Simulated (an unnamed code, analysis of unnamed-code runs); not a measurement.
# The substitutional impurity In_Si in SiO2 (P3_121) at charge −2

How does the lattice of SiO2 (P3_121) respond to In_Si at charge −2, and which states lie at the filling edge? The model is a cell of 72 host atoms with 1 Si taken out and 1 In put in.

Main program and level: unnamed code; plane-wave PAW DFT, LDA; relaxation and single points of a defect supercell at fixed charge in a uniform background.

## Step 1: The structure

The cell holds 72 atoms: 23 Si, 48 O and 1 In. Cell: a = 9.736 Å, b = 9.736 Å, c = 10.733 Å, α = 90.0°, β = 90.0°, γ = 120.0°. It derives from SiO2 (space group P3_121). Nearest the centre at fractional (0.268, 0.268, 0.500): In12 at 0.00 Å, O6 at 1.61 Å, O18 at 1.61 Å, O7 at 1.61 Å, O13 at 1.61 Å, Si38 at 3.04 Å, Si28 at 3.04 Å, Si2 at 3.04 Å. The cell carries charge −2.

Screening for the image-charge correction: ε∞ = (2.48, 2.48, 2.52), ε0 = (4.62, 4.62, 4.84), from a response run on this crystal (DFPT, PBEsol) at that run's own cell.

The cell's shortest repeat is 9.7 Å.

The total moment is held at 1 μB.

## Step 2: Relaxation, LDA

Each atom starts 0.05 Å or so off its site in a random direction: a symmetric start keeps its symmetry, and would miss off-centre moves and Jahn–Teller distortions. Forces are taken at the zone centre alone. The cell holds 2 electrons more than the neutral one, with a uniform background that keeps it neutral on the whole. The electron count is odd, so at least one spin is unpaired; this run locks the moment at 1 μB.

Input file qm2_M1.relax_smeared/input.yaml:

```yaml
crystal:
  lattice:
    - [9.7357571, 0.0, 0.0]
    - [-4.86787855, 8.43141297, 0.0]
    - [0.0, 0.0, 10.73296156]
  atoms:
    - { symbol: Si, position: [0.23245583, 0.0, 0.16666667] }
    - { symbol: Si, position: [0.0, 0.23245583, 0.33333333] }
    - { symbol: Si, position: [0.26754417, 0.26754417, 0.0] }
    - { symbol: O, position: [0.20562344, 0.13792573, 0.11049039] }
    - { symbol: O, position: [0.36207427, 0.06769772, 0.27715706] }
    - { symbol: O, position: [0.43230228, 0.29437656, 0.44382372] }
    - { symbol: O, position: [0.13792573, 0.20562344, 0.38950961] }
    - { symbol: O, position: [0.06769772, 0.36207427, 0.22284294] }
    - { symbol: O, position: [0.29437656, 0.43230228, 0.05617628] }
    - { symbol: Si, position: [0.23245583, 0.0, 0.66666667] }
    - { symbol: Si, position: [0.0, 0.23245583, 0.83333333] }
    - { symbol: In, position: [0.26754417, 0.26754417, 0.5] }
    - { symbol: O, position: [0.20562344, 0.13792573, 0.61049039] }
    - { symbol: O, position: [0.36207427, 0.06769772, 0.77715706] }
    - { symbol: O, position: [0.43230228, 0.29437656, 0.94382372] }
    - { symbol: O, position: [0.13792573, 0.20562344, 0.88950961] }
    - { symbol: O, position: [0.06769772, 0.36207427, 0.72284294] }
    - { symbol: O, position: [0.29437656, 0.43230228, 0.55617628] }
    - { symbol: Si, position: [0.23245583, 0.5, 0.16666667] }
    - { symbol: Si, position: [0.0, 0.73245583, 0.33333333] }
    - { symbol: Si, position: [0.26754417, 0.76754417, 0.0] }
    - { symbol: O, position: [0.20562344, 0.63792573, 0.11049039] }
    - { symbol: O, position: [0.36207427, 0.56769772, 0.27715706] }
    - { symbol: O, position: [0.43230228, 0.79437656, 0.44382372] }
    - { symbol: O, position: [0.13792573, 0.70562344, 0.38950961] }
    - { symbol: O, position: [0.06769772, 0.86207427, 0.22284294] }
    - { symbol: O, position: [0.29437656, 0.93230228, 0.05617628] }
    - { symbol: Si, position: [0.23245583, 0.5, 0.66666667] }
    - { symbol: Si, position: [0.0, 0.73245583, 0.83333333] }
    - { symbol: Si, position: [0.26754417, 0.76754417, 0.5] }
    - { symbol: O, position: [0.20562344, 0.63792573, 0.61049039] }
    - { symbol: O, position: [0.36207427, 0.56769772, 0.77715706] }
    - { symbol: O, position: [0.43230228, 0.79437656, 0.94382372] }
    - { symbol: O, position: [0.13792573, 0.70562344, 0.88950961] }
    - { symbol: O, position: [0.06769772, 0.86207427, 0.72284294] }
    - { symbol: O, position: [0.29437656, 0.93230228, 0.55617628] }
    - { symbol: Si, position: [0.73245583, 0.0, 0.16666667] }
    - { symbol: Si, position: [0.5, 0.23245583, 0.33333333] }
    - { symbol: Si, position: [0.76754417, 0.26754417, 0.0] }
    - { symbol: O, position: [0.70562344, 0.13792573, 0.11049039] }
    - { symbol: O, position: [0.86207427, 0.06769772, 0.27715706] }
    - { symbol: O, position: [0.93230228, 0.29437656, 0.44382372] }
    - { symbol: O, position: [0.63792573, 0.20562344, 0.38950961] }
    - { symbol: O, position: [0.56769772, 0.36207427, 0.22284294] }
    - { symbol: O, position: [0.79437656, 0.43230228, 0.05617628] }
    - { symbol: Si, position: [0.73245583, 0.0, 0.66666667] }
    - { symbol: Si, position: [0.5, 0.23245583, 0.83333333] }
    - { symbol: Si, position: [0.76754417, 0.26754417, 0.5] }
    - { symbol: O, position: [0.70562344, 0.13792573, 0.61049039] }
    - { symbol: O, position: [0.86207427, 0.06769772, 0.77715706] }
    - { symbol: O, position: [0.93230228, 0.29437656, 0.94382372] }
    - { symbol: O, position: [0.63792573, 0.20562344, 0.88950961] }
    - { symbol: O, position: [0.56769772, 0.36207427, 0.72284294] }
    - { symbol: O, position: [0.79437656, 0.43230228, 0.55617628] }
    - { symbol: Si, position: [0.73245583, 0.5, 0.16666667] }
    - { symbol: Si, position: [0.5, 0.73245583, 0.33333333] }
    - { symbol: Si, position: [0.76754417, 0.76754417, 0.0] }
    - { symbol: O, position: [0.70562344, 0.63792573, 0.11049039] }
    - { symbol: O, position: [0.86207427, 0.56769772, 0.27715706] }
    - { symbol: O, position: [0.93230228, 0.79437656, 0.44382372] }
    - { symbol: O, position: [0.63792573, 0.70562344, 0.38950961] }
    - { symbol: O, position: [0.56769772, 0.86207427, 0.22284294] }
    - { symbol: O, position: [0.79437656, 0.93230228, 0.05617628] }
    - { symbol: Si, position: [0.73245583, 0.5, 0.66666667] }
    - { symbol: Si, position: [0.5, 0.73245583, 0.83333333] }
    - { symbol: Si, position: [0.76754417, 0.76754417, 0.5] }
    - { symbol: O, position: [0.70562344, 0.63792573, 0.61049039] }
    - { symbol: O, position: [0.86207427, 0.56769772, 0.77715706] }
    - { symbol: O, position: [0.93230228, 0.79437656, 0.94382372] }
    - { symbol: O, position: [0.63792573, 0.70562344, 0.88950961] }
    - { symbol: O, position: [0.56769772, 0.86207427, 0.72284294] }
    - { symbol: O, position: [0.79437656, 0.93230228, 0.55617628] }
  host:
    repeats: [2, 2, 2]
    atoms:
      - { symbol: Si, position: [0.46491166, 0.0, 0.33333333] }
      - { symbol: Si, position: [0.0, 0.46491166, 0.66666667] }
      # ... 7 more atoms of the perfect host
total_charge: -2
basis:
  ecutwfc: 420
  xc_grid: 2
hamiltonian:
  xc: lda
kpoints:
  mp_grid: { grid: [1, 1, 1] }
magnetization:
  spin_polarized: true
  initial_magnetization: 1
  spin_locking: { lock_magnetization: hard }
scf:
  occupations: { method: fermi_dirac, width: 0.01 }
  max_iter: 60
output:
  forces: true
  charged_corrections:
    epsilon: [2.48, 2.48, 2.52]
    static_epsilon: [4.62, 4.62, 4.84]
    defect_position: [0.267544, 0.267544, 0.5]
relax:
  f_tol: 0.01
  max_steps: 80
  random_displacement: { amplitude: 0.05, seed: 2955 }
checkpoint:
  write: "../qm2_M1.relax_smeared.run"
  compress: false
  write_wavefunctions: true
  write_every: 100000
```

Command:

```sh
$ dft run input.yaml --threads 4 --pin off --max-ram 7536MiB --backend cpu --events-out ev --progress --plain --runs-dir out
```

Numbers of over 12 decimals in the logs are rounded to 6 here.

Log:

```text
[... repeated set-up lines and file paths are left out, and long positions are rounded to six places ...]
Engine: dft, aarch64-unknown-linux-gnu
Pseudopotentials: kind: paw
Pseudopotential: Si, paw, valence charge 4, recommended cutoff 420 eV (normal), Si.paw
Pseudopotential: O, paw, valence charge 6, recommended cutoff 420 eV (normal), O.paw
Pseudopotential: In, paw, valence charge 13, recommended cutoff 420 eV (normal), In.paw
Functional definition: SPW92
  exchange = slater_x
  correlation = pw_c
Crystal: 72 atoms, lattice volume = 881.028 Å³
Basis set: ecut = 420 eV, 17231 PW (Γ), exchange–correlation on 144×144×144 points (8 copies of the dense FFT grid, shifted against one another)
Bands: 270, of which v1, the nominal top of the filled ones, is band 198 counted from 1 (197 counted from 0)
Symmetry: 1 space group operations
k-points: 1
Non-local potential: Si, projectors of the file, l = 0: 2, l = 1: 2, l = 2: 2
Non-local potential: O, projectors of the file, l = 0: 2, l = 1: 2, l = 2: 1
Non-local potential: In, projectors of the file, l = 0: 2, l = 1: 2, l = 2: 2, l = 3: 2
PAW form: soft (Blöchl's): semilocal exchange-correlation on the pseudo side does not see the compensation charge
PAW frozen core: Si, regenerated for the run's functional, and the local potential with it (the file was generated under x = pbe(κ = 0.804, μ = 0.219515), c = pbe(β = 0.066725))
PAW frozen core: O, regenerated for the run's functional, and the local potential with it (the file was generated under x = pbe(κ = 0.804, μ = 0.219515), c = pbe(β = 0.066725))
PAW frozen core: In, regenerated for the run's functional, and the local potential with it (the file was generated under x = pbe(κ = 0.804, μ = 0.219515), c = pbe(β = 0.066725))
PAW one-centre angular grid: Si, 110 points (default); XC on 64 Gauss nodes
PAW one-centre angular grid: O, 110 points (default); XC on 64 Gauss nodes
PAW one-centre angular grid: In, 590 points (default); XC on 64 Gauss nodes
Initial density: superposition of atomic densities (chi_scale 0.1, normalization cell, long waves kept (reshape's long-wave potential 0.40 eV rms))
Starting moments: Σ|m| = 1 μB on 72 of 72 sites
Initial wavefunctions: pseudopotential atomic-orbital guess
Functional: x = slater, c = lda
SCF iter   1: F=—  HF=-46199.056092 eV  |F-HF|=—  |Δ(HF+E_count)|=         —  Δρ=6.00e-2 (↑5.92e-2 ↓6.00e-2)  dr2=1.24e2  dr2_m=9.89e-3  M=1.000 μB ∫|m|=1.003 μB  β_m=0.30  ethr=3.10e-3  ⟨swp⟩=6.0  Hψ=2404  notcnv=0  defer=42
preconditioner: auto → Resta (q_TF=auto, 2.387 Å⁻¹)  ε∞=3.2  [insulator: Δε(μ)=1.577 eV  Ē_g=14.442 eV  σ=0.010 eV  W_gap=1.00  n_scr=212 (ndim 8)  ℏωp=21.5 eV  f_vac=0.002  D(μ)=0.00/eV (n_scr^D=0)  ε∞_Penn≈3.2]
spin=Collinear: Resta preconditioning applied to the charge; magnetization (m = ρ↑ − ρ↓) channel mixes plain (no charge-response kernel on spin).
SCF iter   2: F=—  HF=-46169.434655 eV  |F-HF|=—  |Δ(HF+E_count)|=    2.96e1  Δρ=2.92e-2 (↑2.84e-2 ↓2.92e-2)  dr2=3.08e1  dr2_m=2.16e-3  M=1.000 μB ∫|m|=1.005 μB  β_m=0.43  ethr=3.10e-3  ⟨swp⟩=3.0  Hψ=1038  notcnv=0  defer=134
SCF iter   3: F=—  HF=-46160.925598 eV  |F-HF|=—  |Δ(HF+E_count)|=    8.51e0  Δρ=1.21e-2 (↑1.19e-2 ↓1.21e-2)  dr2=2.99e0  dr2_m=7.26e-4  M=1.000 μB ∫|m|=1.013 μB  β_m=0.66  ethr=3.10e-3  ⟨swp⟩=3.5  Hψ=1212  notcnv=0  defer=134
SCF iter   4: F=—  HF=-46160.092438 eV  |F-HF|=—  |Δ(HF+E_count)|=   8.33e-1  Δρ=1.84e-3 (↑1.75e-3 ↓1.84e-3)  dr2=1.22e-1  dr2_m=5.79e-4  M=1.000 μB ∫|m|=1.018 μB  β_m=0.66  ethr=7.57e-4  ⟨swp⟩=3.5  Hψ=977  notcnv=0  defer=134
SCF iter   5: F=—  HF=-46160.074312 eV  |F-HF|=—  |Δ(HF+E_count)|=   1.81e-2  Δρ=9.07e-4 (↑9.07e-4 ↓8.25e-4)  dr2=2.08e-2  dr2_m=1.66e-4  M=1.000 μB ∫|m|=1.019 μB  β_m=0.67  ethr=3.09e-5  ⟨swp⟩=2.5  Hψ=941  notcnv=0  defer=134
SCF iter   6: F=—  HF=-46160.072805 eV  |F-HF|=—  |Δ(HF+E_count)|=   1.51e-3  Δρ=2.67e-4 (↑2.65e-4 ↓2.67e-4)  dr2=2.26e-3  dr2_m=1.85e-5  M=1.000 μB ∫|m|=1.018 μB  β_m=0.76  ethr=5.25e-6  ⟨swp⟩=2.0  Hψ=736  notcnv=0  defer=134
SCF iter   7: F=—  HF=-46160.073434 eV  |F-HF|=—  |Δ(HF+E_count)|=   6.29e-4  Δρ=7.58e-5 (↑7.58e-5 ↓7.57e-5)  dr2=1.70e-4  dr2_m=5.04e-7  M=1.000 μB ∫|m|=1.018 μB  β_m=0.77  ethr=5.73e-7  ⟨swp⟩=2.0  Hψ=715  notcnv=0  defer=134
SCF iter   8: F=—  HF=-46160.073445 eV  |F-HF|=—  |Δ(HF+E_count)|=   1.07e-5  Δρ=3.97e-5 (↑3.91e-5 ↓3.97e-5)  dr2=4.12e-5  dr2_m=8.86e-8  M=1.000 μB ∫|m|=1.018 μB  β_m=0.71  ethr=4.29e-8  ⟨swp⟩=2.0  Hψ=719  notcnv=0  defer=134
SCF iter   9: F=-46160.073441 eV  HF=-46160.073441 eV  |F-HF|=2.47e-7  |Δ(HF+E_count)|=   3.34e-6  Δρ=7.86e-6 (↑7.86e-6 ↓7.44e-6)  dr2=1.94e-6  dr2_m=9.71e-9  M=1.000 μB ∫|m|=1.018 μB  ethr=6.33e-10  ⟨swp⟩=3.0  Hψ=1664  notcnv=0
SCF 1 converged in 9 iterations: F = -46160.073441 eV  dr2 = 1.94e-6
  greatest PAW one-centre occupation: 0.997 electrons in one spin orbital (limit 2), on the In atom at site 11 (counted from 0), in its partial waves of l = 2
relax step   1: F+E_penalty+E_count = -46160.07344149 eV  Δ(F+E_penalty+E_count) = +0.000e0 eV  max|allowed force component| = 2.341e1 eV/Å  Δτ_max = 0.0000 Å  (9 SCF iters, dr2 threshold 2.50e-6 eV, accepted)
[... the SCF cycles and remarks between the steps are left out from here to the last step ...]
relax step   2: F+E_penalty+E_count = -46170.61084258 eV  Δ(F+E_penalty+E_count) = -1.054e1 eV  max|allowed force component| = 6.201e0 eV/Å  Δτ_max = 0.1943 Å  (6 SCF iters, dr2 threshold 1.00e-4 eV, accepted)
relax step   3: F+E_penalty+E_count = -46173.41670048 eV  Δ(F+E_penalty+E_count) = -2.806e0 eV  max|allowed force component| = 3.369e0 eV/Å  Δτ_max = 0.2000 Å  (6 SCF iters, dr2 threshold 1.00e-4 eV, accepted)
relax step   4: F+E_penalty+E_count = -46174.56209376 eV  Δ(F+E_penalty+E_count) = -1.145e0 eV  max|allowed force component| = 9.290e-1 eV/Å  Δτ_max = 0.1969 Å  (6 SCF iters, dr2 threshold 1.00e-4 eV, accepted)
relax step   5: F+E_penalty+E_count = -46174.76660661 eV  Δ(F+E_penalty+E_count) = -2.045e-1 eV  max|allowed force component| = 1.619e-1 eV/Å  Δτ_max = 0.2000 Å  (6 SCF iters, dr2 threshold 6.57e-5 eV, accepted)
relax step   6: F+E_penalty+E_count = -46174.79627485 eV  Δ(F+E_penalty+E_count) = -2.967e-2 eV  max|allowed force component| = 3.806e-2 eV/Å  Δτ_max = 0.0755 Å  (7 SCF iters, dr2 threshold 1.64e-6 eV, accepted)
relax step   7: F+E_penalty+E_count = -46174.79818380 eV  Δ(F+E_penalty+E_count) = -1.909e-3 eV  max|allowed force component| = 1.598e-2 eV/Å  Δτ_max = 0.0154 Å  (7 SCF iters, accepted)
SCF iter   1: F=—  HF=-46174.798257 eV  |F-HF|=—  |Δ(HF+E_count)|=         —  Δρ=1.52e-4 (↑1.47e-4 ↓1.52e-4)  dr2=4.62e-4  dr2_m=1.23e-6  M=1.000 μB ∫|m|=1.031 μB  β_m=0.30  ethr=1.18e-6  ⟨swp⟩=4.0  Hψ=1288  notcnv=0  defer=132
SCF iter   2: F=—  HF=-46174.798189 eV  |F-HF|=—  |Δ(HF+E_count)|=   6.83e-5  Δρ=1.10e-4 (↑1.06e-4 ↓1.10e-4)  dr2=2.46e-4  dr2_m=6.61e-7  M=1.000 μB ∫|m|=1.031 μB  β_m=0.65  ethr=1.17e-7  ⟨swp⟩=1.0  Hψ=622  notcnv=0  defer=132
SCF iter   3: F=—  HF=-46174.798100 eV  |F-HF|=—  |Δ(HF+E_count)|=   8.83e-5  Δρ=2.01e-5 (↑2.00e-5 ↓2.01e-5)  dr2=8.45e-6  dr2_m=3.73e-9  M=1.000 μB ∫|m|=1.031 μB  β_m=0.58  ethr=6.22e-8  ⟨swp⟩=2.0  Hψ=715  notcnv=0  defer=132
SCF iter   4: F=—  HF=-46174.798356 eV  |F-HF|=—  |Δ(HF+E_count)|=   2.56e-4  Δρ=7.81e-6 (↑7.81e-6 ↓7.81e-6)  dr2=1.14e-6  dr2_m=1.16e-9  M=1.000 μB ∫|m|=1.031 μB  β_m=0.79  ethr=2.14e-9  ⟨swp⟩=2.0  Hψ=785  notcnv=0  defer=132
SCF iter   5: F=—  HF=-46174.798356 eV  |F-HF|=—  |Δ(HF+E_count)|=   1.12e-7  Δρ=3.08e-6 (↑3.04e-6 ↓3.08e-6)  dr2=2.33e-7  dr2_m=9.19e-11  M=1.000 μB ∫|m|=1.031 μB  β_m=0.71  ethr=2.89e-10  ⟨swp⟩=3.0  Hψ=754  notcnv=0  defer=132
SCF iter   6: F=-46174.798356 eV  HF=-46174.798356 eV  |F-HF|=1.56e-8  |Δ(HF+E_count)|=   6.81e-8  Δρ=1.07e-6 (↑1.07e-6 ↓1.06e-6)  dr2=2.82e-8  dr2_m=1.89e-11  M=1.000 μB ∫|m|=1.031 μB  ethr=2.53e-11  ⟨swp⟩=4.0  Hψ=1533  notcnv=0
SCF 8 converged in 6 iterations: F = -46174.798356 eV  dr2 = 2.82e-8
relax step   8: F+E_penalty+E_count = -46174.79835583 eV  Δ(F+E_penalty+E_count) = -1.720e-4 eV  max|allowed force component| = 2.605e-3 eV/Å  Δτ_max = 0.0054 Å  (6 SCF iters, accepted)
NSCF: frozen V_eff on 1 k-points
the band table was solved once a step of the walk had ended and its energy, with any forces and stress, was formed, with the checks that follow a solve (2578 applications of the Hamiltonian). They found nothing against the state; [...]
SCF converged after 6 iterations
Stability checked in part: among states of this total moment the steps that led to this state did not find it unstable. No probe was made; neither looks for a lower state of another moment (fixed_total_moment; see scf.lower_state_search)
Magnetization: 1.0000 μB (198.0000 up, 197.0000 down)
Absolute magnetization: 1.0220 μB (∫|ρ↑−ρ↓|, with the PAW one-centre terms)
Spin contamination: 0.0001 ħ² per cell (⟨S²⟩ above its minimum at these occupations)
Per-site moments (μB) at R_I (Å): [(0.00118421, 0.661975), (0.00178325, 0.650137), (0.00118978, 0.662619), [... 69 left out ...]
Free energy (F): -46174.798356 eV
Harris-Foulkes:  -46174.798356 eV  (|F-HF|=1.56e-8)
Internal energy: -46174.798356 eV  (E = F + TS)
E sigma→0 (E₀):  -46174.798356 eV
Fermi energy:    8.092410 (↑ 8.691363, ↓ 5.706388) eV
--- Per-component energies (eV) ---
  E_band       = -1606.660668
  E_kinetic    = 9843.241546
  E_local      = -24141.630853  (includes V_loc(G=0)·N_el)
  E_nonlocal   = 3368.764797
  E_hartree    = 8629.267247
  E_xc         = -5000.756025
  E_vxc        = -5723.103777  (∫ρ·V_xc dr)
  E_paw        = -22324.582252  (= ΣΔE_a)
  E_vpaw       = -2212.594141  (= ΣTr[D̂ρ^β])
  E_aug_tail   = 0.126546  (compensation charges beyond the density's cutoff)
  E_ewald      = -16556.105737
  E_core_change = 6.876374  (= ΣΔE_core)
  E_smearing   = -0.000000  (= −TS)
  E_closure    = 0.000000  (closes the sum)
  E_deformation_potential = -24.871115  (in the stress; not in F)
  Σ components = -46174.798356   (vs F -46174.798356, Δ=0.00e0)
--- Forces (eV/Å), atoms counted from 1 ---
  atom   1  Si    -0.00057218     0.00117612    -0.00065498
  atom   2  Si    -0.00120166    -0.00154662    -0.00180038
  [... 3 atoms left out ...]
  atom   6  O      0.00023430     0.00234662     0.00002278
  atom   7  O     -0.00019703     0.00157209    -0.00026454
  [... 2 atoms left out ...]
  atom  10  Si     0.00007534    -0.00195032     0.00229387
  [... 1 atom left out ...]
  atom  12  In     0.00123758     0.00244483    -0.00029672
  atom  13  O      0.00040514     0.00067542     0.00031137
  [... 4 atoms left out ...]
  atom  18  O      0.00034671    -0.00005667    -0.00011710
  [... 9 atoms left out ...]
  atom  28  Si    -0.00058850     0.00006658    -0.00009465
  [... 9 atoms left out ...]
  atom  38  Si    -0.00046657    -0.00004537    -0.00134049
  [... 3 atoms left out ...]
  atom  42  O     -0.00134746     0.00072924     0.00005585
  [... 30 atoms left out ...]
  max |Σ_I F_I| component: 3.97e-5 eV/Å
--- Charged-cell corrections in eV (Makov–Payne, q = -2.000 e, ε = [4.620, 4.620, 4.840]) ---
  F (periodic)     = -46174.798356  (uncorrected; the corrections below are reported, never added to it)
  E_corr1          = +1.817974  (monopole, q²α_M/2ε̄L, of the cell on which ε is isotropic)
  F Makov-Payne    = -46172.980381  (F + E_corr1; no measured alignment; for a localised charge, not one spread in a band: unchecked)
  no potential alignment in this run, which stands beside a crystal: run the host's input off dft write-host-input, and read the two finished runs by dft place-levels (neither reads a slab, a wire or a sheet, whose cell leaves a vacuum)
--- Band table (eV) ---
  k-point 0 ↑: bands = ["-16.6569", "-16.2011", "-16.1851", "-16.1666", [... 262 left out ...] "14.2518", "14.2739", "14.3233", "14.3443"]
  k-point 0 ↓: bands = ["-16.6489", "-16.1940", "-16.1778", "-16.1591", [... 262 left out ...] "14.2849", "14.2965", "14.3555", "14.3711"]
--- Relaxed structure (8 steps of the walk, 8 accepted, 0 SCFs on fresh bases) ---
  F+E_penalty+E_count = -46174.79835583 eV   max|allowed force component| = 2.605e-3 eV/Å
  atoms:
    - { symbol: Si, position: [0.241732, 0.009443, 0.174148] }
    - { symbol: Si, position: [0.005931, 0.218787, 0.323032] }
    [... 3 atoms left out ...]
    - { symbol: O, position: [0.501802, 0.315823, 0.451938] }
    - { symbol: O, position: [0.144569, 0.184251, 0.351805] }
    [... 2 atoms left out ...]
    - { symbol: Si, position: [0.218699, 0.005885, 0.677444] }
    [... 1 atom left out ...]
    - { symbol: In, position: [0.289954, 0.289983, 0.500266] }
    - { symbol: O, position: [0.184165, 0.144520, 0.648673] }
    [... 4 atoms left out ...]
    - { symbol: O, position: [0.316230, 0.501979, 0.548714] }
    [... 9 atoms left out ...]
    - { symbol: Si, position: [0.233303, 0.525593, 0.666529] }
    [... 9 atoms left out ...]
    - { symbol: Si, position: [0.525560, 0.233258, 0.333959] }
    [... 3 atoms left out ...]
    - { symbol: O, position: [0.951276, 0.281100, 0.444802] }
    [... 30 atoms left out ...]
```

Wall time 2.1 min (4 threads of Arm Neoverse N1, shared host); peak memory 1.6 GiB; 8.3 min of CPU time.

The steps of the relaxation:

| step | energy less that of the first step (eV) | largest force component (eV/Å) |
| --- | --- | --- |
| 1 | 0.0000 | 23.4051 |
| 2 | -10.5374 | 6.2007 |
| 3 | -13.3433 | 3.3686 |
| 4 | -14.4887 | 0.9290 |
| 5 | -14.6932 | 0.1619 |
| 6 | -14.7228 | 0.0381 |
| 7 | -14.7247 | 0.0160 |
| 8 | -14.7249 | 0.0026 |

The atoms that moved most (Å, from the sites as typed, ahead of the random displacement, the mean shift of all atoms taken out):

| atom | dx | dy | dz | length |
| --- | --- | --- | --- | --- |
| O6 | 0.569 | 0.174 | 0.085 | 0.601 |
| O18 | -0.130 | 0.581 | -0.083 | 0.601 |
| O7 | 0.165 | -0.187 | -0.407 | 0.478 |
| O13 | -0.245 | 0.049 | 0.407 | 0.478 |
| O43 | 0.324 | -0.057 | -0.196 | 0.383 |
| O31 | -0.211 | 0.251 | 0.195 | 0.381 |
| O42 | 0.246 | -0.119 | 0.008 | 0.273 |
| O36 | -0.225 | 0.153 | -0.008 | 0.272 |

The largest force component ends at 0.0026 eV/Å, within the tolerance of 0.01 eV/Å. The energy fell by 14.72 eV, counted from the randomly displaced start.

Neighbours of In12 at the end:

| atom | distance (Å) |
| --- | --- |
| O6 | 2.017 |
| O18 | 2.017 |
| O13 | 2.036 |
| O7 | 2.036 |
| Si2 | 3.135 |
| Si10 | 3.135 |
| Si28 | 3.165 |
| Si38 | 3.165 |

[end of part 1 of 2]

[Logs are printed without paths, hosts, clocks, repeated set-up lines and the standing remarks that a program may print on its own settings, such as how far it seeks lower states.]

[Hosts, paths, dates, database ids (printed as entryN), source tags and the programs' standing remarks are cut or masked in the printed files.]

[A defect's name tells the site on which it was built; relaxed atoms can leave that site.]

[For some hosts the program warned that the k-mesh of the response run may be too coarse for force constants and the static dielectric constant; such warnings are not shown here.]
